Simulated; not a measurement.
# Collinear magnetic orders of NiTe2 monolayer

Aim: find out whether NiTe2 monolayer carries moments, and which collinear order costs least.

Method: PBEsol with U = 7.8 eV on Ni d; plane-wave spin-polarised DFT, collinear, PAW, self-consistent single point; PAW set soft_1.

**1. The structure**

The cell holds 3 atoms: 1 Ni and 2 Te. Cell: a = 3.861 Å, b = 3.861 Å, c = 17.648 Å, α = 90.0°, β = 90.0°, γ = 120.0°. It derives from NiTe2. one layer cut from the bulk crystal, unrelaxed, 15 A of vacuum. Vacuum lies along c.

Coordinates:

```cif
data_structure
_symmetry_space_group_name_H-M 'P 1'
_symmetry_Int_Tables_number 1
_cell_length_a 3.8610
_cell_length_b 3.8610
_cell_length_c 17.6485
_cell_angle_alpha 90.000
_cell_angle_beta 90.000
_cell_angle_gamma 120.000
_cell_volume 227.84
loop_
_atom_site_label
_atom_site_type_symbol
_atom_site_fract_x
_atom_site_fract_y
_atom_site_fract_z
_atom_site_occupancy
Ni1 Ni 0.00000 0.00000 0.50000 1
Te2 Te 0.66667 0.33333 0.57503 1
Te3 Te 0.33333 0.66667 0.42496 1
```

**2. Order 1, typed as ferro +**

The first start has every moment pointing the same way.

Contents of input.yaml:

```yaml
crystal:
  lattice:
    - [3.861, 0.0, 0.0]
    - [-1.9305, 3.343724, 0.0]
    - [0.0, 0.0, 17.6485]
  atoms:
    - { symbol: Ni, position: [0.0, 0.0, 0.5], spin: 2.0 }
    - { symbol: Te, position: [0.666667, 0.333333, 0.575035] }
    - { symbol: Te, position: [0.333333, 0.666667, 0.424965] }
magnetization:
  spin_polarized: true
kpoints:
  mp_grid: { grid: [8, 8, 1] }
hamiltonian:
  xc: pbesol
  hubbard:
    sites: [{ species: Ni, l: d, u_eff: 7.8 }]
    projectors: ortho-atomic
  pseudopotentials: { kind: paw, paw: { folder: soft_1 }, xc_functional: pbe }
scf:
  occupations: { method: fermi_dirac, width: 0.1 }
checkpoint:
  write: ground.run
  compress: false
  write_wavefunctions: false
  write_every: 100000
```

On the command line:

```console
dft run input.yaml --threads 4 --pin off --max-ram 8192MiB --backend cpu --events-out ev --progress --plain --runs-dir out
```

Numbers of over 12 decimals in the logs are rounded to 6 here.

Output:

```text
Warning: the atoms were moved onto the symmetric positions of the space group found under crystal.symmetry.tolerance 1.0e-5 (fractional; no operation is sought that the atoms, as they stand in a round, miss by more than twice it, and no atom is moved by as much as it), and the run uses the moved positions. Before a round's move an operation carried an atom to 3.86e-6 Å from where it should land, the largest such dist [...]
Engine: dft, x86_64-unknown-linux-gnu
Pseudopotentials: kind: paw
Pseudopotential: Ni, paw, valence charge 18, recommended cutoff 420 eV (normal), soft_1/Ni.paw
Pseudopotential: Te, paw, valence charge 16, recommended cutoff 420 eV (normal), soft_1/Te.paw
Functional definition: PBEsol
  exchange = pbesol_x
  correlation = pbesol_c
Crystal: 3 atoms, lattice volume = 227.844 Å³
Basis set: ecut = 420 eV, 4475 PW (Γ)
Bands: 32, of which v1, the nominal top of the filled ones, is band 25 counted from 1 (24 counted from 0)
Symmetry: 12 space group operations
Space group: P-3m1 (ITA 164), of the structure as read, at distance tolerance 6.1e-5 Å
Magnetic group: BNS 164.85 (UNI 1315), of the structure as read, at distance tolerance 6.1e-5 Å
k-points: 10 of 64
Non-local potential: Ni, projectors of the file, l = 0: 3, l = 1: 2, l = 2: 3, l = 3: 1
Non-local potential: Te, projectors of the file, l = 0: 2, l = 1: 2, l = 2: 2, l = 3: 1
PAW form: soft (Blöchl's): semilocal exchange-correlation on the pseudo side does not see the compensation charge
PAW frozen core: Ni, regenerated for the run's functional, and the local potential with it (the file was generated under x = pbe(κ = 0.804, μ = 0.219515), c = pbe(β = 0.066725))
PAW frozen core: Te, regenerated for the run's functional, and the local potential with it (the file was generated under x = pbe(κ = 0.804, μ = 0.219515), c = pbe(β = 0.066725))
PAW one-centre angular grid: Ni, 590 points (default); XC on 64 Gauss nodes
PAW one-centre angular grid: Te, 590 points (default); XC on 64 Gauss nodes
Initial density: superposition of atomic densities (neutral atoms: chi_scale 0, normalization atom)
Starting moments: Σ|m| = 2 μB on 1 of 3 sites
Initial wavefunctions: pseudopotential atomic-orbital guess
Functional: x = pbesol(κ = 0.804, μ = 0.123457), c = pbesol(β = 0.046)
SCF iter   1: F=—  HF=-19606.115086 eV  |F-HF|=—  |Δ(HF+E_count)|=         —  Δρ=9.33e-2 (↑1.10e-2 ↓9.33e-2)  dr2=1.94e1  dr2_m=5.29e0  M=0.293 μB ∫|m|=0.439 μB  β_m=0.30  ethr=3.10e-3  ⟨swp⟩=11.2  Hψ=3603  notcnv=0  defer=3
preconditioner: auto → none  [metal: Δε(μ)=0.059 eV  Ē_g=10.591 eV  σ=0.100 eV  W_gap=0.15  n_scr=40 (ndim 8)  ℏωp=11.5 eV  f_vac=0.638  D(μ)=2.31/eV (n_scr^D=6)  sad-step TF]
SCF iter   2: F=—  HF=-19605.070424 eV  |F-HF|=—  |Δ(HF+E_count)|=    1.04e0  Δρ=3.69e-2 (↑3.69e-2 ↓1.79e-2)  dr2=1.70e0  dr2_m=1.24e0  M=0.285 μB ∫|m|=0.950 μB  β_m=0.30  ethr=3.10e-3  ⟨swp⟩=3.6  Hψ=1685  notcnv=0  defer=19
SCF iter   3: F=—  HF=-19604.870449 eV  |F-HF|=—  |Δ(HF+E_count)|=   2.00e-1  Δρ=2.22e-2 (↑2.22e-2 ↓1.74e-2)  dr2=2.21e-1  dr2_m=7.48e-1  M=0.266 μB ∫|m|=0.887 μB  β_m=0.30  ethr=3.10e-3  ⟨swp⟩=3.2  Hψ=1393  notcnv=0  defer=20
SCF iter   4: F=—  HF=-19605.034902 eV  |F-HF|=—  |Δ(HF+E_count)|=   1.64e-1  Δρ=1.55e-2 (↑1.55e-2 ↓1.40e-2)  dr2=4.33e-2  dr2_m=4.36e-1  M=0.233 μB ∫|m|=0.865 μB  β_m=0.30  ethr=4.42e-4  ⟨swp⟩=2.0  Hψ=1103  notcnv=0  defer=20
SCF iter   5: F=—  HF=-19605.165403 eV  |F-HF|=—  |Δ(HF+E_count)|=   1.31e-1  Δρ=1.22e-2 (↑1.22e-2 ↓8.97e-3)  dr2=2.73e-2  dr2_m=2.30e-1  M=0.206 μB ∫|m|=0.881 μB  β_m=0.30  ethr=8.65e-5  ⟨swp⟩=2.5  Hψ=1305  notcnv=0  defer=20
SCF iter   6: F=—  HF=-19605.244048 eV  |F-HF|=—  |Δ(HF+E_count)|=   7.86e-2  Δρ=1.06e-2 (↑7.35e-3 ↓1.06e-2)  dr2=2.44e-2  dr2_m=1.68e-1  M=0.186 μB ∫|m|=0.817 μB  β_m=0.30  ethr=5.47e-5  ⟨swp⟩=2.0  Hψ=966  notcnv=0  defer=20
Mixer restart at iter 6: flushing history
spin-set hold released at iteration 6 (site moments contracting): the magnetisation degrees of freedom join the quasi-Newton model from the next iteration; the mixer history was flushed
SCF iter   7: F=—  HF=-19605.291041 eV  |F-HF|=—  |Δ(HF+E_count)|=   4.70e-2  Δρ=9.48e-3 (↑9.48e-3 ↓2.88e-3)  dr2=9.64e-2  dr2_m=7.46e-2  M=0.167 μB ∫|m|=0.863 μB  β_m=0.43  ethr=4.88e-5  ⟨swp⟩=2.0  Hψ=1113  notcnv=0  defer=20
SCF iter   8: F=—  HF=-19605.374196 eV  |F-HF|=—  |Δ(HF+E_count)|=   8.32e-2  Δρ=1.59e-2 (↑2.29e-3 ↓1.59e-2)  dr2=6.28e-1  dr2_m=1.02e-1  M=0.152 μB ∫|m|=0.691 μB  β_m=0.14  ethr=4.88e-5  ⟨swp⟩=3.0  Hψ=1473  notcnv=0  defer=20  recentre
SCF iter   9: F=—  HF=-19605.314278 eV  |F-HF|=—  |Δ(HF+E_count)|=   5.99e-2  Δρ=4.60e-3 (↑4.60e-3 ↓4.37e-3)  dr2=1.95e-4  dr2_m=4.19e-2  M=0.152 μB ∫|m|=0.789 μB  β_m=0.42  ethr=4.88e-5  ⟨swp⟩=2.4  Hψ=1340  notcnv=0  defer=20
[...]
SCF 1 converged in 27 iterations: F = -19605.343402 eV  dr2 = 2.25e-8
  greatest PAW one-centre occupation: 1.001 electrons in one spin orbital (limit 2), on the Ni atom at site 0 (counted from 0), in its partial waves of l = 1
Initial density: read from a saved state, or passed on in memory by an earlier SCF of this step, an earlier step, the calling program or the single point that the run made first
Starting moments: Σ|m| = 2 μB on 1 of 3 sites; this step starts from the density that it was given
Initial wavefunctions: those read from a saved state, or passed on in memory by an earlier step or the calling program
[...]
preconditioner: auto → none  [metal: Δε(μ)=0.228 eV  Ē_g=9.160 eV  σ=0.100 eV  W_gap=0.43  n_scr=40 (ndim 8)  ℏωp=11.5 eV  f_vac=0.644  D(μ)=1.69/eV (n_scr^D=6)]
[...]
an SCF along what the orbitals of the run's state read of its open shells (or to have them read: on a GPU, or by another smearing), with the run's symmetry operations kept, reached no lower state that the run goes on to. This is no proof of a minimum
Symmetry: 1 space group operations
k-points: 34 of 64 (time reversal used)
[...]
preconditioner: auto → none  [metal: Δε(μ)=0.047 eV  Ē_g=10.591 eV  σ=0.100 eV  W_gap=0.12  n_scr=40 (ndim 8)  ℏωp=11.5 eV  f_vac=0.638  D(μ)=2.31/eV (n_scr^D=6)  sad-step TF]
[...]
SCF iter  10: F=—  HF=-19605.337424 eV  |F-HF|=—  |Δ(HF+E_count)|=   7.29e-3  Δρ=6.76e-4 (↑3.41e-4 ↓6.76e-4)  dr2=2.41e-3  dr2_m=4.41e-4  M=0.114 μB ∫|m|=0.587 μB  β_m=0.08  ethr=1.61e-5  ⟨swp⟩=2.0  Hψ=3034  notcnv=0  defer=68
SCF iter  11: F=—  HF=-19605.337712 eV  |F-HF|=—  |Δ(HF+E_count)|=   2.88e-4  Δρ=6.79e-4 (↑3.15e-4 ↓6.79e-4)  dr2=7.79e-4  dr2_m=4.66e-4  M=0.114 μB ∫|m|=0.579 μB  β_m=0.15  ethr=4.82e-6  ⟨swp⟩=1.6  Hψ=2235  notcnv=0  defer=68
SCF iter  12: F=—  HF=-19605.338781 eV  |F-HF|=—  |Δ(HF+E_count)|=   1.07e-3  Δρ=5.50e-4 (↑5.24e-4 ↓5.50e-4)  dr2=2.95e-5  dr2_m=5.99e-4  M=0.114 μB ∫|m|=0.556 μB  β_m=0.61  ethr=1.56e-6  ⟨swp⟩=2.0  Hψ=2738  notcnv=0  defer=68
SCF iter  13: F=—  HF=-19605.339163 eV  |F-HF|=—  |Δ(HF+E_count)|=   3.82e-4  Δρ=8.08e-4 (↑3.10e-4 ↓8.08e-4)  dr2=5.17e-4  dr2_m=6.53e-4  M=0.113 μB ∫|m|=0.540 μB  β_m=0.12  ethr=5.90e-8  ⟨swp⟩=2.9  Hψ=4081  notcnv=0  defer=68
SCF iter  14: F=—  HF=-19605.339611 eV  |F-HF|=—  |Δ(HF+E_count)|=   4.48e-4  Δρ=5.74e-4 (↑3.41e-4 ↓5.74e-4)  dr2=1.77e-4  dr2_m=4.32e-4  M=0.110 μB ∫|m|=0.518 μB  β_m=0.06  ethr=5.90e-8  ⟨swp⟩=2.5  Hψ=4171  notcnv=0  defer=68
SCF iter  15: F=—  HF=-19605.340110 eV  |F-HF|=—  |Δ(HF+E_count)|=   4.98e-4  Δρ=3.68e-4 (↑3.39e-4 ↓3.68e-4)  dr2=3.76e-5  dr2_m=2.48e-4  M=0.107 μB ∫|m|=0.491 μB  β_m=0.19  ethr=5.90e-8  ⟨swp⟩=3.0  Hψ=4380  notcnv=0  defer=68
SCF iter  16: F=—  HF=-19605.341989 eV  |F-HF|=—  |Δ(HF+E_count)|=   1.88e-3  Δρ=3.31e-4 (↑3.31e-4 ↓1.89e-4)  dr2=1.63e-4  dr2_m=1.15e-4  M=0.091 μB ∫|m|=0.370 μB  β_m=0.38  ethr=5.90e-8  ⟨swp⟩=4.0  Hψ=5147  notcnv=0  defer=68
SCF iter  17: F=—  HF=-19605.342915 eV  |F-HF|=—  |Δ(HF+E_count)|=   9.26e-4  Δρ=2.00e-4 (↑2.00e-4 ↓1.42e-4)  dr2=1.37e-4  dr2_m=3.89e-5  M=0.067 μB ∫|m|=0.235 μB  β_m=0.69  ethr=5.90e-8  ⟨swp⟩=4.0  Hψ=5159  notcnv=0  defer=68
SCF iter  18: F=—  HF=-19605.343395 eV  |F-HF|=—  |Δ(HF+E_count)|=   4.79e-4  Δρ=4.43e-4 (↑4.43e-4 ↓3.83e-4)  dr2=1.16e-3  dr2_m=1.04e-5  M=0.032 μB ∫|m|=0.094 μB  β_m=0.26  ethr=5.90e-8  ⟨swp⟩=3.9  Hψ=5369  notcnv=0  defer=68  recentre
SCF iter  19: F=—  HF=-19605.343236 eV  |F-HF|=—  |Δ(HF+E_count)|=   1.59e-4  Δρ=8.27e-5 (↑8.27e-5 ↓4.48e-5)  dr2=8.53e-5  dr2_m=5.27e-6  M=0.043 μB ∫|m|=0.145 μB  β_m=0.47  ethr=5.90e-8  ⟨swp⟩=3.2  Hψ=4711  notcnv=0  defer=68
an SCF from ferromagnetic starting moments (2.00, 0.00, 0.00 Bohr magnetons, atom by atom) was given up at its iteration 19, 0.17 meV above the state that the run had reached, since its moments had collapsed: that state stands; the SCF set out from the atoms and, under a Hubbard term, can stand on another filling of the shells than the run's state, so that by this SCF it is not known whether that order lies lower
WARN: the starting moments were not kept: the SCF closed with an absolute magnetisation of 4.5e-5 μB, where they sum to 2 μB in size (1 site). That is at most 0.1 of that sum. Measured as dr2_m measures the in/out step, that magnetisation stands 2.7e-9 eV from none, at or under the dr2_threshold of 1.0e-7 eV: it is no larger than a step whose dr2_m would equal this threshold. The system may hold no moment; this SCF s [...]
SCF converged after 27 iterations
Magnetization: -0.0000 μB (25.0000 up, 25.0000 down)
Absolute magnetization: 0.0000 μB (∫|ρ↑−ρ↓|, with the PAW one-centre terms)
Spin contamination: 0.0000 ħ² per cell (⟨S²⟩ above its minimum at these occupations)
Per-site moments (μB) at R_I (Å): [(-2.9310936410909614e-5, 1.069542), (2.630509967690168e-6, 1.069542), (2.6305099678550005e-6, 1.069542)]
Free energy (F): -19605.343402 eV
Harris-Foulkes:  -19605.343402 eV  (|F-HF|=1.82e-8)
Internal energy: -19605.286719 eV  (E = F + TS)
E sigma→0 (E₀):  -19605.315060 eV
Entropy (-TS):   -0.056684 eV (-18.895 meV/atom)
Fermi energy:    0.417887 eV
--- Per-component energies (eV) ---
  E_band       = -1403.057914
  E_kinetic    = 687.840210
  E_local      = -37435.983577  (includes V_loc(G=0)·N_el)
  E_nonlocal   = 24.136491
  E_hartree    = 18548.956123
  E_xc         = -354.087965
  E_vxc        = -347.623901  (∫ρ·V_xc dr)
  E_hubbard    = 2.917950  (on-site DFT+U / exact-exchange correction)
  E_vhub       = -29.669431  (the Hubbard potential's part of the band-sum identity)
  E_paw        = -10814.969040  (= ΣΔE_a)
  E_vpaw       = -1399.652624  (= ΣTr[D̂ρ^β])
  E_aug_tail   = 0.001088  (compensation charges beyond the density's cutoff)
  E_ewald      = 9734.955089
  E_core_change = 0.946912  (= ΣΔE_core)
  E_smearing   = -0.056684  (= −TS)
  E_closure    = -0.000000  (closes the sum)
  Σ components = -19605.343402   (vs F -19605.343402, Δ=0.00e0)
Occupation matrices written to <dir>
```

The job ended after 14 s (4 threads of Intel Xeon 6975P-C (Granite Rapids), shared host; peak memory 0.85 GiB; 52 s of CPU time).

Reading the cycles: dr2 is the Hartree energy of the density residual (eV), the measure of convergence; HF is the Harris–Foulkes estimate of the energy, which meets the free energy F at convergence.

The site moment vanishes on all atoms.

The run ends non-magnetic by the rule used here (no moment over 0.15 μB; the largest is 0.000).

**3. Start 2: antiferro q=(0,1/2,0) +−**

Wavevectors q are in fractions of the reciprocal vectors of the first cell as typed.

Opposed moments come next; the k mesh has the same density, so that energies compare.

This order needs a doubled cell of 6 atoms.

input.yaml, the sections that differ from step 2:

```yaml
crystal:
  lattice:
    - [3.861, 0.0, 0.0]
    - [-3.861, 6.687448, 0.0]
    - [0.0, 0.0, 17.6485]
  atoms:
    - { symbol: Ni, position: [0.0, 0.0, 0.5], spin: 2.0 }
    - { symbol: Ni, position: [0.0, 0.5, 0.5], spin: -2.0 }
    - { symbol: Te, position: [0.666667, 0.1666665, 0.575035] }
    - { symbol: Te, position: [0.666667, 0.6666665, 0.575035] }
    - { symbol: Te, position: [0.333333, 0.3333335, 0.424965] }
    - { symbol: Te, position: [0.333333, 0.8333335, 0.424965] }
kpoints:
  mp_grid: { grid: [8, 4, 1] }
# magnetization, hamiltonian, scf, checkpoint: as in step 2
```

Output:

```text
[...]
Crystal: 6 atoms, lattice volume = 455.688 Å³
Basis set: ecut = 420 eV, 8897 PW (Γ)
Bands: 63, of which v1, the nominal top of the filled ones, is band 50 counted from 1 (49 counted from 0)
Symmetry: 4 space group operations
[...]
k-points: 13 of 32
[...]
Starting moments: Σ|m| = 4 μB on 2 of 6 sites
Starting magnetic order: antiferromagnet; a translation exchanges its spin sublattices: spin-degenerate at every k-point
[...]
SCF iter   1: F=—  HF=-39212.235301 eV  |F-HF|=—  |Δ(HF+E_count)|=         —  Δρ=6.63e-2 (↑6.63e-2 ↓6.63e-2)  dr2=3.88e1  dr2_m=1.05e1  M=0.000 μB ∫|m|=0.824 μB  β_m=0.30  ethr=3.10e-3  ⟨swp⟩=9.9  Hψ=4013  notcnv=0  defer=18
[...]
SCF iter  26: F=-39210.686805 eV  HF=-39210.686805 eV  |F-HF|=1.75e-10  |Δ(HF+E_count)|=   2.19e-9  Δρ=2.21e-7 (↑2.21e-7 ↓2.21e-7)  dr2=4.31e-10  dr2_m=7.35e-11  M=0.000 μB ∫|m|=0.000 μB  ethr=1.00e-12  ⟨swp⟩=1.0  Hψ=2367  notcnv=0
SCF 1 converged in 26 iterations: F = -39210.686805 eV  dr2 = 4.31e-10
[...]
the translation (0, 0.5, 0) carries every atom to within crystal.symmetry.tolerance of an atom of its element with the starting moment reversed, but both spin channels are solved: the run starts from a saved state that isn't shown to keep it, or this solve from the single point that its walk made first
[...]
SCF iter   4: F=-39210.686805 eV  HF=-39210.686805 eV  |F-HF|=3.59e-9  |Δ(HF+E_count)|=   3.97e-8  Δρ=4.63e-7 (↑4.63e-7 ↓3.56e-7)  dr2=3.81e-9  dr2_m=4.07e-11  M=0.000 μB ∫|m|=0.000 μB  ethr=1.00e-10  ⟨swp⟩=1.0  Hψ=3380  notcnv=0
[...]
[... 1 set-up line as in the run before ...]
k-points: 18 of 32 (time reversal used)
SCF iter   1: F=—  HF=-39212.178243 eV  |F-HF|=—  |Δ(HF+E_count)|=         —  Δρ=6.72e-2 (↑6.72e-2 ↓6.72e-2)  dr2=3.86e1  dr2_m=1.11e1  M=-0.000 μB ∫|m|=0.842 μB  β_m=0.30  ethr=3.10e-3  ⟨swp⟩=10.1  Hψ=11234  notcnv=0  defer=55
[...]
SCF iter  17: F=—  HF=-39210.686631 eV  |F-HF|=—  |Δ(HF+E_count)|=   1.03e-5  Δρ=1.17e-4 (↑9.94e-5 ↓1.17e-4)  dr2=2.69e-4  dr2_m=5.65e-6  M=0.000 μB ∫|m|=0.119 μB  β_m=0.45  ethr=2.12e-7  ⟨swp⟩=2.0  Hψ=2887  notcnv=0  defer=102
an SCF from antiferromagnetic starting moments (2.00, -2.00, 0.00, 0.00, 0.00, 0.00 Bohr magnetons, atom by atom) was given up at its iteration 17, 0.17 meV above the state that the run had reached, since its moments had collapsed: that state stands
[...]
SCF converged after 26 iterations
Magnetization: 0.0000 μB (50.0000 up, 50.0000 down)
Absolute magnetization: 0.0001 μB (∫|ρ↑−ρ↓|, with the PAW one-centre terms)
[...]
Per-site moments (μB) at R_I (Å): [(4.7510672011012556e-5, 1.069541), (-4.751067201101262e-5, 1.069541), (-2.348308597117134e-6, 1.069541), (2.3483085971171377e-6, 1.069541), (2.348308596778866e-6, 1.069541), (-2.3483085967788653e-6, 1.069541)]
Free energy (F): -39210.686805 eV
[...]
Internal energy: -39210.573440 eV  (E = F + TS)
E sigma→0 (E₀):  -39210.630122 eV
Entropy (-TS):   -0.113364 eV (-18.894 meV/atom)
Fermi energy:    0.417900 eV
[...]
--- Band table (eV; the first three rows and the last of 26) ---
  k-point 0 ↑: bands = [... 46 lower, -1.3448, -0.1509, 0.7525, 0.7525, 1.1415, 1.7040, 1.8285, 1.8285, ... 9 higher]
  k-point 1 ↑: bands = [... 46 lower, -1.0730, -0.3827, 0.1211, 0.2877, 1.0371, 1.0882, 1.7395, 1.8690, ... 9 higher]
  k-point 2 ↑: bands = [... 46 lower, -0.5809, -0.5809, -0.2076, -0.2076, 0.6344, 0.6344, 1.8230, 1.8231, ... 9 higher]
  k-point 12 ↓: bands = [... 46 lower, -2.1903, -2.1902, -1.0877, -1.0877, 0.4019, 0.4020, 1.3056, 1.3056, ... 9 higher]
Occupation matrices written to <dir>
```

Elapsed: 58 s, on 4 threads; peak memory 2.2 GiB; 3.7 min of CPU time.

The site moment vanishes on all atoms.

The run ends non-magnetic by the rule used here (no moment over 0.15 μB; the largest is 0.000).

**4. What came out**

| Item | Value |
| --- | --- |
| lowest state found | non-magnetic |
| starts that kept a moment | 0 of 2 |

What this shows: None of the 2 starts keeps a moment, so these runs find no magnetism at this level; orders in larger cells may still exist. The runs' energies spread over under 0.001 meV an atom.

Caveats: Only free energies at a smearing of 0.1 eV are compared; with states at the Fermi level the differences shift at zero width. Only 1 distinct collinear end states were compared; further patterns, canted and longer-period orders are not in the ranking. This state has no gap, for one spin at least. Whether the real crystal is a metal was not checked: correlation or a distortion that this level or cell lacks can open a gap in such compounds, and a U can create order in a metal.

[Logs and program files are shortened in this print: banners, set-up blocks, solver, clock and traceback lines can be left out without a mark of their own.]

[Logs are printed without paths, hosts, clocks, repeated set-up lines and the standing remarks that a program may print on its own settings, such as how far it seeks lower states.]

[Hosts, paths, dates, database ids (printed as entryN), source tags and the programs' standing remarks are cut or masked in the printed files.]

[Where a cell is said to come from a database of computed structures, the database is the Materials Project.]
